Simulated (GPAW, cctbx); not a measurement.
# CsGeBr3: deformation density and structure factors from DFT

Question: by how much does bonding change the X-ray structure factors of CsGeBr3, how firmly does DFT give the change, and what does a routine refinement make of it?

The structure was built from the perovskite structure type, with a starting volume within about 10 % of a database entry's, and then relaxed; it need not be the stable form. All numbers below are calculated.

**1. Relax the structure**

The density hangs on the geometry, so cell and atoms are relaxed first, with the symmetry held. The cutoff is set higher than for the density because stress converges slowly with plane waves.

Settings: GPAW 26.7.0, PBE, 570 eV, 3×3×3 k-points, Fermi–Dirac width 0.05 eV, BFGS to 0.03 eV/Å.

```text
cell
1.0
     5.751901578    0.000000000    0.000000000
     0.000000000    5.751901578    0.000000000
     0.000000000    0.000000000    5.751901578
Cs Ge Br
1 1 3
Direct
0.000000000 0.000000000 0.000000000
0.500000000 0.500000000 0.500000000
0.000000000 0.500000000 0.500000000
0.500000000 0.000000000 0.500000000
0.500000000 0.500000000 0.000000000
```

```console
$ OMP_NUM_THREADS=1 mpirun -n 4 gpaw python run.py > gpaw.log
```

```text
BFGS:    0      -15.896212        0.429322
BFGS:    1      -15.903938        0.414621
BFGS:    2      -16.002301        0.013280
cell  5.5751 5.5751 5.5751  90.00 90.00 90.00
volume 173.280 A^3, largest force 0.000 eV/A, largest stress 0.06 GPa
```

After 2 steps the volume has changed by -8.9 % and the energy by -0.106 eV; the largest stress left is 0.06 GPa. It took 12 s on 4 cores of Arm Neoverse V2 (shared host), peak memory 0.93 GiB.

Relaxed structure: Pm-3m (no. 221), a = 5.5751 Å, b = 5.5751 Å, c = 5.5751 Å, α = 90.00°, β = 90.00°, γ = 90.00°.

```csv
atom,mult.,x,y,z
Cs1,1,0,0,0
Br1,3,0,1/2,1/2
Ge1,1,1/2,1/2,1/2
```

**2. Density and charge transfer**

X-rays see the whole electron density, so the PAW density is rebuilt with its core regions. Subtracting spherical free atoms from the same code cancels the cores and leaves the deformation density Δρ, the part due to bonding.

Settings: PBE, 450 eV, 4×4×4 k-points, Fermi–Dirac width 0.05 eV; primitive cell of 5 atoms.

```console
$ OMP_NUM_THREADS=1 mpirun -n 4 gpaw python run.py > gpaw.log
```

```text
|iter:   1|       0s |  -16.229327 | -0.90 |       |
|iter:   2|       1s |  -16.135624 | -2.93 | -1.24 |
|iter:   3|       1s |  -15.751446 | -2.02 | -1.28 |
...
|iter:   6|       2s |  -15.754544c| -5.57 | -2.97 |
|iter:   7|       2s |  -15.754554c| -6.76 | -3.58 |
|iter:   8|       3s |  -15.754555c| -7.72c| -4.09c|
```

```text
grid (56, 56, 56)  electrons 192.000  moved by bonding 0.742 e
deformation density beyond 0.5 A of the nuclei: max 0.041, min -0.047 e/A^3
atom        x       y       z   Voronoi charge  moment
Cs1    0.0000  0.0000  0.0000      0.168       0.00
Br2    0.0000  0.5000  0.5000     -0.164       0.00
Br3    0.5000  0.0000  0.5000     -0.164       0.00
Br4    0.5000  0.5000  0.0000     -0.164       0.00
Ge5    0.5000  0.5000  0.5000      0.324       0.00
mean inner potential of superposed free atoms 12.216 V
total magnetic moment 0.000 muB
```

Deformation density in a plane through the shortest contact of the Br atom at the origin, in 0.01 e/Å³ (clipped at ±99); x from -1.6 to 4.4 Å, y from 2.4 down to -2.4 Å:

```text
 -1  -1  -1   0   0   0  -1  -1  -1   0   0   0   0   0  -1  -1
 -1  -1  -1   0   0   0  -1  -1  -1  -1  -1   0  -1  -1  -1  -1
 -1  -1   0   0   1   1   0  -1  -1  -1  -1  -1  -1  -1  -1  -1
 -2   0   1   2   3   2   1   0  -2  -3  -3  -3  -3  -3  -1   0
 -1   1   1   2   4   3   1   1  -1  -4  -4  -3  -4  -4  -1   1
  0   2   0  -2   .  -1   0   2   0  -3  -1   .  -1  -3   0   2
  1   3  -2   .   .   .  -2   3   1  -1   .   .   .  -1   1   3
  0   2   0  -2   .  -1   0   2   0  -3  -1   .  -1  -3   0   2
 -1   1   1   2   4   3   1   1  -1  -4  -4  -3  -4  -4  -1   1
 -2   0   1   2   3   2   1   0  -2  -3  -3  -3  -3  -3  -1   0
 -1  -1   0   0   1   1   0  -1  -1  -1  -1  -1  -1  -1  -1  -1
 -1  -1  -1   0   0   0  -1  -1  -1  -1  -1   0  -1  -1  -1  -1
 -1  -1  -1   0   0   0  -1  -1  -1   0   0   0   0   0  -1  -1
```

Atoms in or within 0.15 Å of the plane: Br (0.0, 0.0), Ge (2.8, 0.0) Å. Dots mark points within about 0.45 Å of a nucleus; large values next to them are atomic features.

Br gains most (-0.16 e) and Ge loses most (+0.32 e); Br is the most electronegative element, but the order of the others doesn't follow electronegativity. Such charges fall far short of formal ones, since overlapping free atoms already put density on their neighbours. Along the shortest contact from the Br atom at the map's origin, Br–Ge at 2.79 Å, Δρ is +0.03 e/Å³ at the midpoint and highest, +0.03, 1.24 Å from Br (points within 0.5 Å of a nucleus left out): little piles up between the atoms. Point values carry grid noise of about 0.01 e/Å³. The run needed 8 iterations, 6.3 s.

**3. Structure factors**

The Fourier components of Δρ, added to those of the free atoms, give the static X-ray structure factors; the Mott–Bethe relation turns them into the Fourier components V of the potential that fast electrons feel.

```text
static structure factors of the conventional cell: F in electrons, V (Mott-Bethe) in volts
   h  k  l      d  |F| table  |F| free   |F| DFT   change   |V| free  |V| DFT  change %
   0  1  0  5.5751    11.612    11.545    11.524   -0.021     0.374    0.391      4.6
   0  1  1  3.9422    46.087    46.129    45.860   -0.268     2.413    2.524      4.6
   1  1  1  3.2188   109.160   109.183   109.569    0.386     5.157    5.051     -2.1
   0  2  0  2.7875   157.682   157.771   157.928    0.157     7.035    7.003     -0.5
   0  2  1  2.4933     9.403     9.400     9.431    0.031     0.428    0.422     -1.2
   1  2  1  2.2760    40.560    40.552    40.619    0.067     1.569    1.559     -0.6
   0  2  2  1.9711   140.719   140.713   140.592   -0.121     5.271    5.283      0.2
   1  2  2  1.8584     8.522     8.417     8.386   -0.032     0.327    0.330      0.9
   0  3  0  1.8584     8.522     8.417     8.381   -0.037     0.327    0.331      1.0
   0  3  1  1.7630    37.035    37.000    37.042    0.042     1.233    1.230     -0.3
   1  3  1  1.6810    87.648    87.713    87.566   -0.147     3.011    3.022      0.4
   2  2  2  1.6094   129.692   129.578   129.441   -0.136     4.277    4.286      0.2
   0  3  2  1.5463     7.794     7.677     7.639   -0.038     0.273    0.276      0.9
   1  3  2  1.4900    34.409    34.363    34.368    0.005     1.036    1.035     -0.0
```

The largest X-ray change is +0.39 e on 111, 0.4 % of |F|. For electrons V goes as (Z − F)/g², so a change of F counts against Z − F, which is small at low angle and wherever the atoms' terms cancel: |V| of 010 moves by +4.6 % (0.37 to 0.39 V) against -0.2 % in |F|. The last three rows still change by up to 0.14 e; the table stops while the angles are still low. The tabulated Hartree–Fock atoms differ from the free DFT atoms by up to 0.12 e, so the choice of reference atom matters too.

**4. Convergence**

Cutoff and k-mesh: one is changed at a time, to find what the result needs.

| run | ΔF 111 (e) | ΔF 011 (e) | ΔF 020 (e) | q(Br) (e) | moved (e) | time |
| --- | --- | --- | --- | --- | --- | --- |
| 450 eV 4×4×4 | +0.386 | -0.268 | +0.157 | -0.164 | 0.742 | 6.3 s |
| 250 eV 4×4×4 | +0.385 | -0.269 | +0.156 | -0.165 | 0.741 | 4.6 s |
| 350 eV 4×4×4 | +0.386 | -0.269 | +0.157 | -0.165 | 0.739 | 5.2 s |
| 750 eV 4×4×4 | +0.386 | -0.268 | +0.158 | -0.164 | 0.742 | 9.7 s |
| 450 eV 2×2×2 | +0.448 | -0.312 | +0.183 | -0.194 | 0.796 | 5.2 s |
| 450 eV 2×2×2 | +0.448 | -0.312 | +0.183 | -0.194 | 0.796 | 5.2 s |

Within 0.01 e of the base on all three: 250 eV 4×4×4, 350 eV 4×4×4 and 750 eV 4×4×4. The largest error, 0.062 e, comes with 450 eV 2×2×2. Times are from shared hosts.

**5. What a spherical-atom refinement makes of it**

Routine crystallography fits spherical atoms. To see the bias, intensities are simulated from tabulated atoms plus the DFT change ΔF, so that bonding alone can misfit (11362 reflections of the full sphere, merged to the counts below, to 0.4 Å, 1.5 % proportional noise plus counting noise, assumed isotropic U as listed, Δρ smeared by the mean U) and refined with cctbx over different ranges.

```
                    range  data      R1  GooF  U Cs1 (true 0.0073)  U Br1 (true 0.0086)  U Ge1 (true 0.0089)  largest shift (Å)  Δρ max, min (e/Å³)
                 all data   338  0.0037  1.01               0.0073               0.0086               0.0089             0.0000         0.22, -0.30
 low resolution, d > 0.84    51  0.0026  0.98               0.0073               0.0086               0.0090             0.0000         0.10, -0.06
     high order, d < 0.75   270  0.0045  1.02               0.0073               0.0086               0.0089             0.0000         0.18, -0.26
occupancies free, d > 0.7    78  0.0026  0.98               0.0073               0.0086               0.0088             0.0000         0.11, -0.08
```

With all data GooF is 1.01, so at this noise the bonding hardly shows; the top residual peak, near noise level, lies 1.00 Å from Ge and 1.79 Å from Br. No U is off by more than 3 s.u. at low resolution. Symmetry fixes every coordinate, so the shifts are zero by construction. With Cs1 held at 1 and the scale free, the other occupancies refine to Br1 1.000(0.001) and Ge1 0.997(0.001), on sites that are all full: they absorb part of the misfit, and only ratios to the fixed site mean anything.

**6. Answer**

Bonding moves 0.74 e in the primitive cell of CsGeBr3 and changes the structure factors of the conventional cell in the table above by at most 0.39 e (111, 0.4 %), and among reflections above 2 % of the strongest by up to 0.6 % (011). The shortest bond, Br–Ge, has Δρ = +0.03 e/Å³ at its midpoint. Within 0.01 e of the base on all three: 250 eV 4×4×4, 350 eV 4×4×4 and 750 eV 4×4×4. The largest error, 0.062 e, comes with 450 eV 2×2×2. With all data GooF is 1.01, so at this noise the bonding hardly shows. Limits: static density, frozen cores, no spin–orbit coupling.

[Outputs are excerpts: Python notices, other lines and further rows are left out; steps that failed or that the build refused (PBEsol, TPSS) are not shown.]

[Logs are printed without paths, hosts, clocks, repeated set-up lines and the standing remarks that a program may print on its own settings, such as how far it seeks lower states.]
